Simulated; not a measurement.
# Simulated STM of V(110)-(rectangular two-atom cell)-P, hollow site, part 2 of 3

Wanted: filled- and empty-state images of V(110)-(rectangular two-atom cell)-P, hollow site.

Plane-wave DFT, LDA, built-in PAW (the session's first sound run).

So far, work function, upper face (eV): step 2 (relaxing the slab) 5.56.

## Step 3: Band densities for the images

This step: plane-wave DFT, LDA, built-in PAW; Tersoff-Hamann images.

In the Tersoff-Hamann model the current follows the density of the states between the Fermi level and the bias, at the tip's place. That density is a faint tail, so the mesh is dense, empty bands are added and converged tightly, and narrow windows give the spectrum.

Contents of input.yaml:

```yaml
crystal:
  lattice:
    - [4.2709249584, 0.0, 0.0]
    - [0.0, 3.02, 0.0]
    - [0.0, 0.0, 25.6248922313]
  atoms:
    - { symbol: V, position: [0.0, 0.0, 0.3317087121] }
    - { symbol: V, position: [0.5, 0.5, 0.3317087121] }
    - { symbol: V, position: [0.0, 0.5, 0.4150441837] }
    - { symbol: V, position: [0.5, 0.0, 0.4150441837] }
    - { symbol: V, position: [-0.0001413132, 0.0, 0.4895273476] }
    - { symbol: V, position: [0.499809014, 0.5, 0.4926170431] }
    - { symbol: V, position: [-0.000221277, 0.5, 0.5622760497] }
    - { symbol: V, position: [0.4997762795, 0.0, 0.5762107076] }
    - { symbol: P, position: [0.9997217003, 0.0, 0.6288524658] }
kpoints:
  mp_grid: { grid: [14, 20, 1] }
hamiltonian:
  xc: lda
scf:
  occupations: { method: fermi_dirac, width: 0.05 }
  convergence: { dr2_threshold: 1.0e-09 }
  n_extra_bands: 20
efield:
  axis: 3
  dipole_correction: true
  ramp_position: 0.97
  ramp_width: 0.06
output:
  band_densities:
    - { e_range: [-0.3, 0] }
    - { e_range: [-1.0, 0] }
    - { e_range: [-2.0, 0] }
    - { e_range: [0, 0.3] }
    - { e_range: [0, 1.0] }
    - { e_range: [0, 2.0] }
    - { e_range: [-2.0, -1.8] }
    - { e_range: [-1.8, -1.6] }
    - { e_range: [-1.6, -1.4] }
    - { e_range: [-1.4, -1.2] }
    - { e_range: [-1.2, -1.0] }
    - { e_range: [-1.0, -0.8] }
    - { e_range: [-0.8, -0.6] }
    - { e_range: [-0.6, -0.4] }
    - { e_range: [-0.4, -0.2] }
    - { e_range: [-0.2, 0.0] }
    - { e_range: [0.0, 0.2] }
    - { e_range: [0.2, 0.4] }
    - { e_range: [0.4, 0.6] }
    - { e_range: [0.6, 0.8] }
    - { e_range: [0.8, 1.0] }
    - { e_range: [1.0, 1.2] }
    - { e_range: [1.2, 1.4] }
    - { e_range: [1.4, 1.6] }
    - { e_range: [1.6, 1.8] }
    - { e_range: [1.8, 2.0] }
  band_residual_tolerance: 0.0001
  dos: { projected: true, e_range: [-5, 4] }
  write_potential: true
  write_density: true
  volumetric_format: npy
```

Command:

```bash
dft run input.yaml --threads 2 --pin off --max-ram 3072MiB --backend cpu --events-out ev --progress --plain --runs-dir out
```

Numbers of over 12 decimals in the logs are rounded to 6 here.

The log of the run:

```text
[...]
Crystal: 9 atoms, lattice volume = 330.515 Å³
Basis set: ecut = 420 eV, 6377 PW (Γ)
Bands: 75, of which v1, the nominal top of the filled ones, is band 55 counted from 1 (54 counted from 0)
Symmetry: 2 space group operations
[...]
k-points: 88 of 280 (time reversal used)
[...]
SCF iter   1: F=—  HF=-23606.645423 eV  |F-HF|=—  |Δ(HF+E_count)|=         —  Δρ=1.01e-2  dr2=2.26e0  ethr=1.77e-3  p=-0.037 e·Å  D=-2.02e-2 V/Å  ΔV_dip=0.52 eV  dr2_dipole=4.64e-1  V_vac-E_F(+/−)=5.66/5.15 eV  ⟨swp⟩=8.8  Hψ=31527  notcnv=0  defer=114
[...]
SCF iter  11: F=-23606.583275 eV  HF=-23606.583275 eV  |F-HF|=6.08e-10  |Δ(HF+E_count)|=  2.33e-10  Δρ=2.18e-7  dr2=2.15e-10  ethr=1.00e-12  p=-0.033 e·Å  D=-1.83e-2 V/Å  ΔV_dip=0.47 eV  dr2_dipole=1.20e-11  V_vac-E_F(+/−)=5.57/5.11 eV  ⟨swp⟩=14.0  Hψ=28115  notcnv=0
SCF 1 converged in 11 iterations: F = -23606.583275 eV  dr2 = 2.15e-10
[...]
NSCF: frozen V_eff on 8 k-points
efield: sawtooth ramp at fractional position 0.9700 (kept from the solve that this one continues, or follows in the run), width 0.0600; the density the first Hamiltonian is built on has a dipole p = -0.033 e·Å; the dipole correction subtracts the counter field D = -1.83e-2 V/Å, which shifts the + side's vacuum level by +0.47 eV against the − side's; the planar-averaged density in the ramp window peaks in size at 2.8e-6 e/Å³
[...]
SCF converged after 11 iterations
Free energy (F): -23606.583275 eV
[...]
Internal energy: -23606.485561 eV  (E = F + TS)
E sigma→0 (E₀):  -23606.534418 eV
Entropy (-TS):   -0.097713 eV (-10.857 meV/atom)
Fermi energy:    2.435259 eV
Dipole field:    D = -0.018251 V/Å  (p = -0.033336 e·Å, saw-weighted, corrected)
Work function:   Φ+ = 5.5731 eV   Φ− = 5.1054 eV
[...]
--- Band table (eV; the first three rows and the last of 88) ---
  k-point 0: bands = [... 51 lower, 2.4465, 2.7326, 2.7665, 2.8462, 2.9797, 3.3523, 3.5235, 3.7601, ... 16 higher]
  k-point 1: bands = [... 51 lower, 2.4399, 2.6280, 2.8017, 2.8294, 2.9842, 3.2251, 3.5678, 3.7181, ... 16 higher]
  k-point 2: bands = [... 51 lower, 2.3729, 2.4735, 2.7806, 2.7914, 2.8538, 3.1967, 3.4413, 3.7639, ... 16 higher]
  k-point 87: bands = [... 51 lower, 2.1632, 2.1815, 2.5176, 2.5945, 2.8008, 3.3909, 3.9001, 3.9273, ... 16 higher]
--- Band densities, each state counted as filled ---
  window                                       electrons  max residual (eV)  cut levels
  e_range: [-0.3, 0]                            5.228571             4.7e-6           0
  e_range: [-1, 0]                             15.900000             4.7e-6           0
  e_range: [-2, 0]                             26.992857             4.7e-6           0
  e_range: [0, 0.3]                             3.028571             2.0e-5           0
  e_range: [0, 1]                               8.807143             5.0e-5           0
  e_range: [0, 2]                              20.357143             5.0e-5           0
  e_range: [-2, -1.8]                           1.528571             2.9e-6           0
  e_range: [-1.8, -1.6]                         1.550000             3.3e-6           0
  e_range: [-1.6, -1.4]                         2.221429             3.5e-6           0
  e_range: [-1.4, -1.2]                         2.407143             3.5e-6           0
  e_range: [-1.2, -1]                           3.385714             3.5e-6           0
  e_range: [-1, -0.8]                           2.671429             3.5e-6           0
  e_range: [-0.8, -0.6]                         2.792857             3.5e-6           0
  e_range: [-0.6, -0.4]                         3.221429             3.4e-6           0
  e_range: [-0.4, -0.2]                         4.185714             3.6e-6           0
  e_range: [-0.2, 0]                            3.028571             4.7e-6           0
  e_range: [0, 0.2]                             2.021429             2.0e-5           0
  e_range: [0.2, 0.4]                           2.121429             2.0e-5           0
  e_range: [0.4, 0.6]                           1.771429             4.9e-5           0
  e_range: [0.6, 0.8]                           1.514286             5.0e-5           0
  e_range: [0.8, 1]                             1.378571             3.3e-5           0
  e_range: [1, 1.2]                             1.300000             3.9e-5           0
  e_range: [1.2, 1.4]                           2.264286             2.9e-5           0
  e_range: [1.4, 1.6]                           2.228571             2.9e-5           0
  e_range: [1.6, 1.8]                           3.128571             3.4e-5           0
  e_range: [1.8, 2]                             2.628571             3.4e-5           0
```

Run time: 2.5 min. Hardware: 2 threads of Intel Xeon Platinum 8488C (Sapphire Rapids), shared host; peak memory 2.3 GiB; 4.8 min of CPU time.

In the SCF lines HF is the Harris–Foulkes energy and dr2 the Hartree energy of the density residual, in eV; the loop may stop once dr2 is under the threshold and the program's other checks hold. Hψ counts applications of the Hamiltonian.

Numbers from this step:

```
energy at zero smearing        : -23606.5344 eV
work function, upper face      : 5.573 eV
work function, lower face      : 5.105 eV
dipole along the normal        : -0.03334 e·Å
decay constant at -0.3 V       : 1.269 Å⁻¹
decay constant at -1 V         : 1.309 Å⁻¹
decay constant at -2 V         : 1.364 Å⁻¹
decay constant at +0.3 V       : 1.246 Å⁻¹
decay constant at +1 V         : 1.210 Å⁻¹
decay constant at +2 V         : 1.170 Å⁻¹
step between the vacuum levels : 0.4677 eV
```

Tip height over the top atom over a1 and a2. Constant current at the density 5.210e-05 e/Å^3, sample bias +0.3 V.

Ten even steps from '_' (2.57 Å) to '@' (3.22 Å):
```
@@@@@@@@@@%%%%##**++++==--::::::::::--==++++**##%%%%@@@@@@@@
@@@@@@@@@@%%%%##**++====--::::::::::--====++**##%%%%@@@@@@@@
@@@@@@@@%%%%####**++==----::::..::::----==++**####%%%%@@@@@@
@@@@@@@@%%%%####**++==----::......::----==++**####%%%%@@@@@@
@@@@@@@@%%%%##****++==--::::......::::--==++****##%%%%@@@@@@
@@@@@@%%%%####**++++==--::..........::--==++++**####%%%%@@@@
@@@@%%%%%%####**++==----::....__....::----==++**####%%%%%%@@
%%%%%%%%####****++==--::....______....::--==++****##%%%%%%%%
%%%%%%%%####****++==--::....______....::--==++****####%%%%%%
%%%%%%%%####**++++==--::..__________..::--==++++**####%%%%%%
%%%%%%######**++====--::..__________..::--====++**######%%%%
%%%%%%######**++==----::..__________..::--====++**######%%%%
%%%%%%######**++====--::..__________..::--====++**######%%%%
%%%%%%%%####**++++==--::..__________..::--==++++**####%%%%%%
%%%%%%%%####****++==--::....______....::--==++****####%%%%%%
%%%%%%%%####****++==--::....______....::--==++****##%%%%%%%%
@@@@%%%%%%####**++==----::....__....::----==++**####%%%%%%@@
@@@@@@%%%%####**++++==--::..........::--==++++**####%%%%@@@@
@@@@@@@@%%%%##****++==--::::......::::--==++****##%%%%@@@@@@
@@@@@@@@%%%%####**++==----::......::----==++**####%%%%@@@@@@
@@@@@@@@%%%%####**++==----::::..::::----==++**####%%%%@@@@@@
@@@@@@@@@@%%%%##**++====--::::::::::--====++**##%%%%@@@@@@@@
@@@@@@@@@@%%%%##**++++==--::::::::::--==++++**##%%%%@@@@@@@@
@@@@@@@@@@%%%%##**++++==--::::::::::--==++++**##%%%%@@@@@@@@
```
Columns: a1 from 0 to 0.967; rows upwards: a2 from 0 to 0.958.

Tip height over the top atom over a1 and a2. Constant current at the density 2.537e-04 e/Å^3, sample bias +2 V.

Ten even steps from '_' (2.51 Å) to '@' (3.25 Å):
```
@@@@@@@@@@%%%%##**++++==--::::..::::--==++++**##%%%%@@@@@@@@
@@@@@@@@@@%%%%##**++====--::::..::::--====++**##%%%%@@@@@@@@
@@@@@@@@%%%%####**++==----::......::----==++**####%%%%@@@@@@
@@@@@@@@%%%%####**++==--::::......::::--==++**####%%%%@@@@@@
@@@@@@%%%%%%##****++==--::..........::--==++****##%%%%%%@@@@
@@@@@@%%%%####**++++==--::..........::--==++++**####%%%%@@@@
%%%%%%%%%%####**++==----::....__....::----==++**####%%%%%%%%
%%%%%%%%####****++==--::....______....::--==++****####%%%%%%
%%%%%%%%####**++++==--::..__________..::--==++++**####%%%%%%
%%%%%%######**++====--::..__________..::--====++**######%%%%
%%%%%%####****++==----::..__________..::----==++****####%%%%
%%%%%%####****++==----::..__________..::----==++****####%%%%
%%%%%%####****++==----::..__________..::----==++****####%%%%
%%%%%%######**++====--::..__________..::--====++**######%%%%
%%%%%%%%####**++++==--::..__________..::--==++++**####%%%%%%
%%%%%%%%####****++==--::....______....::--==++****####%%%%%%
%%%%%%%%%%####**++==----::....__....::----==++**####%%%%%%%%
@@@@@@%%%%####**++++==--::..........::--==++++**####%%%%@@@@
@@@@@@%%%%%%##****++==--::..........::--==++****##%%%%%%@@@@
@@@@@@@@%%%%####**++==--::::......::::--==++**####%%%%@@@@@@
@@@@@@@@%%%%####**++==----::......::----==++**####%%%%@@@@@@
@@@@@@@@@@%%%%##**++====--::::..::::--====++**##%%%%@@@@@@@@
@@@@@@@@@@%%%%##**++++==--::::..::::--==++++**##%%%%@@@@@@@@
@@@@@@@@@@%%%%##**++++==--::::..::::--==++++**##%%%%@@@@@@@@
```
Columns: a1 from 0 to 0.967; rows upwards: a2 from 0 to 0.958.

Tip height over the top atom over a1 and a2. Constant current at the density 7.283e-05 e/Å^3, sample bias -0.3 V.

Values in Å, 12 rows by 16 columns, each cell a mean:
```
3.22 3.21 3.17 3.11 3.03 2.94 2.85 2.78 2.76 2.81 2.89 2.98 3.07 3.14 3.19 3.22
3.20 3.19 3.15 3.09 3.01 2.92 2.82 2.76 2.74 2.78 2.87 2.96 3.05 3.12 3.17 3.20
3.17 3.15 3.11 3.05 2.97 2.88 2.79 2.72 2.70 2.74 2.83 2.92 3.01 3.09 3.14 3.17
3.13 3.12 3.07 3.01 2.93 2.83 2.74 2.67 2.65 2.70 2.78 2.88 2.97 3.04 3.10 3.13
3.10 3.08 3.04 2.97 2.89 2.79 2.69 2.62 2.60 2.65 2.74 2.84 2.93 3.01 3.06 3.09
3.08 3.06 3.02 2.95 2.87 2.77 2.67 2.60 2.58 2.63 2.71 2.82 2.91 2.99 3.04 3.07
3.08 3.07 3.02 2.96 2.87 2.78 2.68 2.60 2.59 2.63 2.72 2.82 2.92 2.99 3.05 3.08
3.11 3.10 3.05 2.99 2.91 2.81 2.71 2.64 2.62 2.67 2.76 2.86 2.95 3.02 3.08 3.11
3.15 3.14 3.09 3.03 2.95 2.86 2.76 2.69 2.67 2.72 2.81 2.90 2.99 3.07 3.12 3.15
3.19 3.17 3.13 3.07 2.99 2.90 2.81 2.74 2.72 2.77 2.85 2.94 3.03 3.10 3.15 3.18
3.22 3.20 3.16 3.10 3.02 2.93 2.84 2.77 2.75 2.80 2.88 2.97 3.06 3.13 3.18 3.21
3.23 3.21 3.17 3.11 3.03 2.94 2.85 2.78 2.77 2.81 2.89 2.99 3.07 3.14 3.19 3.22
```
Columns: a1 from 0 to 0.967; rows upwards: a2 from 0 to 0.958.

Tip height over the top atom over a1 and a2. Constant current at the density 6.447e-07 e/Å^3, sample bias -1 V.

Values in Å, 12 rows by 16 columns, each cell a mean:
```
5.10 5.09 5.07 5.04 5.00 4.96 4.93 4.90 4.90 4.91 4.94 4.98 5.02 5.06 5.08 5.10
5.09 5.09 5.07 5.04 5.00 4.96 4.92 4.90 4.89 4.91 4.94 4.98 5.02 5.05 5.08 5.09
5.09 5.08 5.06 5.03 4.99 4.95 4.92 4.89 4.88 4.90 4.93 4.97 5.01 5.04 5.07 5.08
5.08 5.07 5.05 5.02 4.98 4.94 4.91 4.88 4.88 4.89 4.92 4.96 5.00 5.04 5.06 5.07
5.07 5.06 5.04 5.01 4.98 4.94 4.90 4.88 4.87 4.89 4.92 4.96 4.99 5.03 5.05 5.07
5.07 5.06 5.04 5.01 4.97 4.93 4.90 4.87 4.87 4.88 4.91 4.95 4.99 5.02 5.05 5.06
5.07 5.06 5.04 5.01 4.97 4.93 4.90 4.87 4.87 4.88 4.91 4.95 4.99 5.03 5.05 5.06
5.07 5.07 5.05 5.02 4.98 4.94 4.90 4.88 4.87 4.89 4.92 4.96 5.00 5.03 5.06 5.07
5.08 5.07 5.05 5.02 4.99 4.95 4.91 4.89 4.88 4.90 4.93 4.97 5.01 5.04 5.06 5.08
5.09 5.08 5.06 5.03 5.00 4.96 4.92 4.89 4.89 4.90 4.94 4.97 5.01 5.05 5.07 5.09
5.10 5.09 5.07 5.04 5.00 4.96 4.93 4.90 4.89 4.91 4.94 4.98 5.02 5.05 5.08 5.09
5.10 5.09 5.07 5.04 5.01 4.96 4.93 4.90 4.90 4.91 4.94 4.98 5.02 5.06 5.08 5.10
```
Columns: a1 from 0 to 0.967; rows upwards: a2 from 0 to 0.958.

Density over a1 and a2. Constant height 5 Å over the top atom, sample bias +0.3 V.

Ten even steps from '_' (2.64 × 1e-7 e/Å³) to '@' (4.59 × 1e-7 e/Å³):
```
@@@@@@@@%%##**++==--::....__________....::--==++**##%%@@@@@@
@@@@@@%%%%##**++==--::....__________....::--==++**##%%@@@@@@
@@@@@@%%%%##**++==--::....__________....::--==++**##%%%%@@@@
@@@@@@%%%%##**++==--::....__________....::--==++**##%%%%@@@@
@@@@@@%%%%##**++==--::....__________....::--==++**##%%%%@@@@
@@@@@@%%####**++==--::....__________....::--==++**####%%@@@@
@@@@@@%%####**++==--::....__________....::--==++**####%%@@@@
@@@@%%%%##****++==--::..______________..::--==++****##%%%%@@
@@@@%%%%##**++++==--::..______________..::--==++++**##%%%%@@
@@@@%%%%##**++====--::..______________..::--====++**##%%%%@@
@@%%%%%%##**++==----::..______________..::--====++**##%%%%%%
@@%%%%%%##**++==----::..______________..::----==++**##%%%%%%
@@%%%%%%##**++==----::..______________..::--====++**##%%%%%%
@@@@%%%%##**++====--::..______________..::--====++**##%%%%@@
@@@@%%%%##**++++==--::..______________..::--==++++**##%%%%@@
@@@@%%%%##****++==--::..______________..::--==++****##%%%%@@
@@@@@@%%####**++==--::....__________....::--==++**####%%@@@@
@@@@@@%%####**++==--::....__________....::--==++**####%%@@@@
@@@@@@%%%%##**++==--::....__________....::--==++**##%%%%@@@@
@@@@@@%%%%##**++==--::....__________....::--==++**##%%%%@@@@
@@@@@@%%%%##**++==--::....__________....::--==++**##%%%%@@@@
@@@@@@%%%%##**++==--::....__________....::--==++**##%%@@@@@@
@@@@@@@@%%##**++==--::....__________....::--==++**##%%@@@@@@
@@@@@@@@%%##**++==--::....__________....::--==++**##%%@@@@@@
```
Columns: a1 from 0 to 0.967; rows upwards: a2 from 0 to 0.958.

Table of local density of states 4 A over the top atom by energy, zero at the Fermi level; values in e/(Å³ eV):

```tsv
energy (eV)	mean over the cell	over P (atom 9)	over V (atom 7)
-1.90	2.0e-6	3.7e-6	1.4e-6
-1.70	2.0e-6	3.6e-6	2.2e-6
-1.50	2.0e-6	3.6e-6	2.1e-6
-1.30	2.2e-6	4.1e-6	2.0e-6
-1.10	2.1e-6	3.7e-6	2.2e-6
-0.90	2.8e-6	4.5e-6	4.1e-6
-0.70	2.6e-6	3.7e-6	3.1e-6
-0.50	4.3e-6	6.2e-6	5.2e-6
-0.30	1.2e-5	1.6e-5	1.5e-5
-0.10	2.2e-5	2.8e-5	2.7e-5
0.10	1.8e-5	2.3e-5	2.4e-5
0.30	6.7e-6	9.1e-6	9.8e-6
0.50	1.3e-5	1.7e-5	1.7e-5
0.70	1.3e-5	1.6e-5	1.7e-5
0.90	1.2e-5	1.5e-5	1.6e-5
1.10	3.9e-6	5.0e-6	4.5e-6
1.30	1.7e-5	2.1e-5	2.1e-5
1.50	7.8e-6	1.0e-5	1.1e-5
1.70	1.6e-5	2.0e-5	2.0e-5
1.90	1.3e-5	1.7e-5	1.7e-5
```

States from -1 to 0 eV. Planar mean of the window's density against height over the top atom:

```tsv
height over the top atom (Å)	planar mean of the window's density (e/Å³)
1.50	0.00541
1.75	0.00296
2.00	0.00158
2.25	8.4e-4
2.50	4.4e-4
2.75	2.3e-4
3.00	1.2e-4
3.25	6.3e-5
3.50	3.3e-5
3.75	1.7e-5
4.00	8.8e-6
4.25	4.6e-6
4.50	2.4e-6
4.75	1.2e-6
5.00	6.4e-7
5.25	3.4e-7
5.50	1.8e-7
5.75	9.2e-8
6.00	4.8e-8
6.25	2.5e-8
6.50	1.3e-8
6.75	7.0e-9
7.00	3.7e-9
7.25	2.0e-9
```

(Continued in part 3 of 3.)

[Logs are printed without paths, hosts, clocks, repeated set-up lines and the standing remarks that a program may print on its own settings, such as how far it seeks lower states.]

[Hosts, paths, dates, database ids (printed as entryN), source tags and the programs' standing remarks are cut or masked in the printed files.]
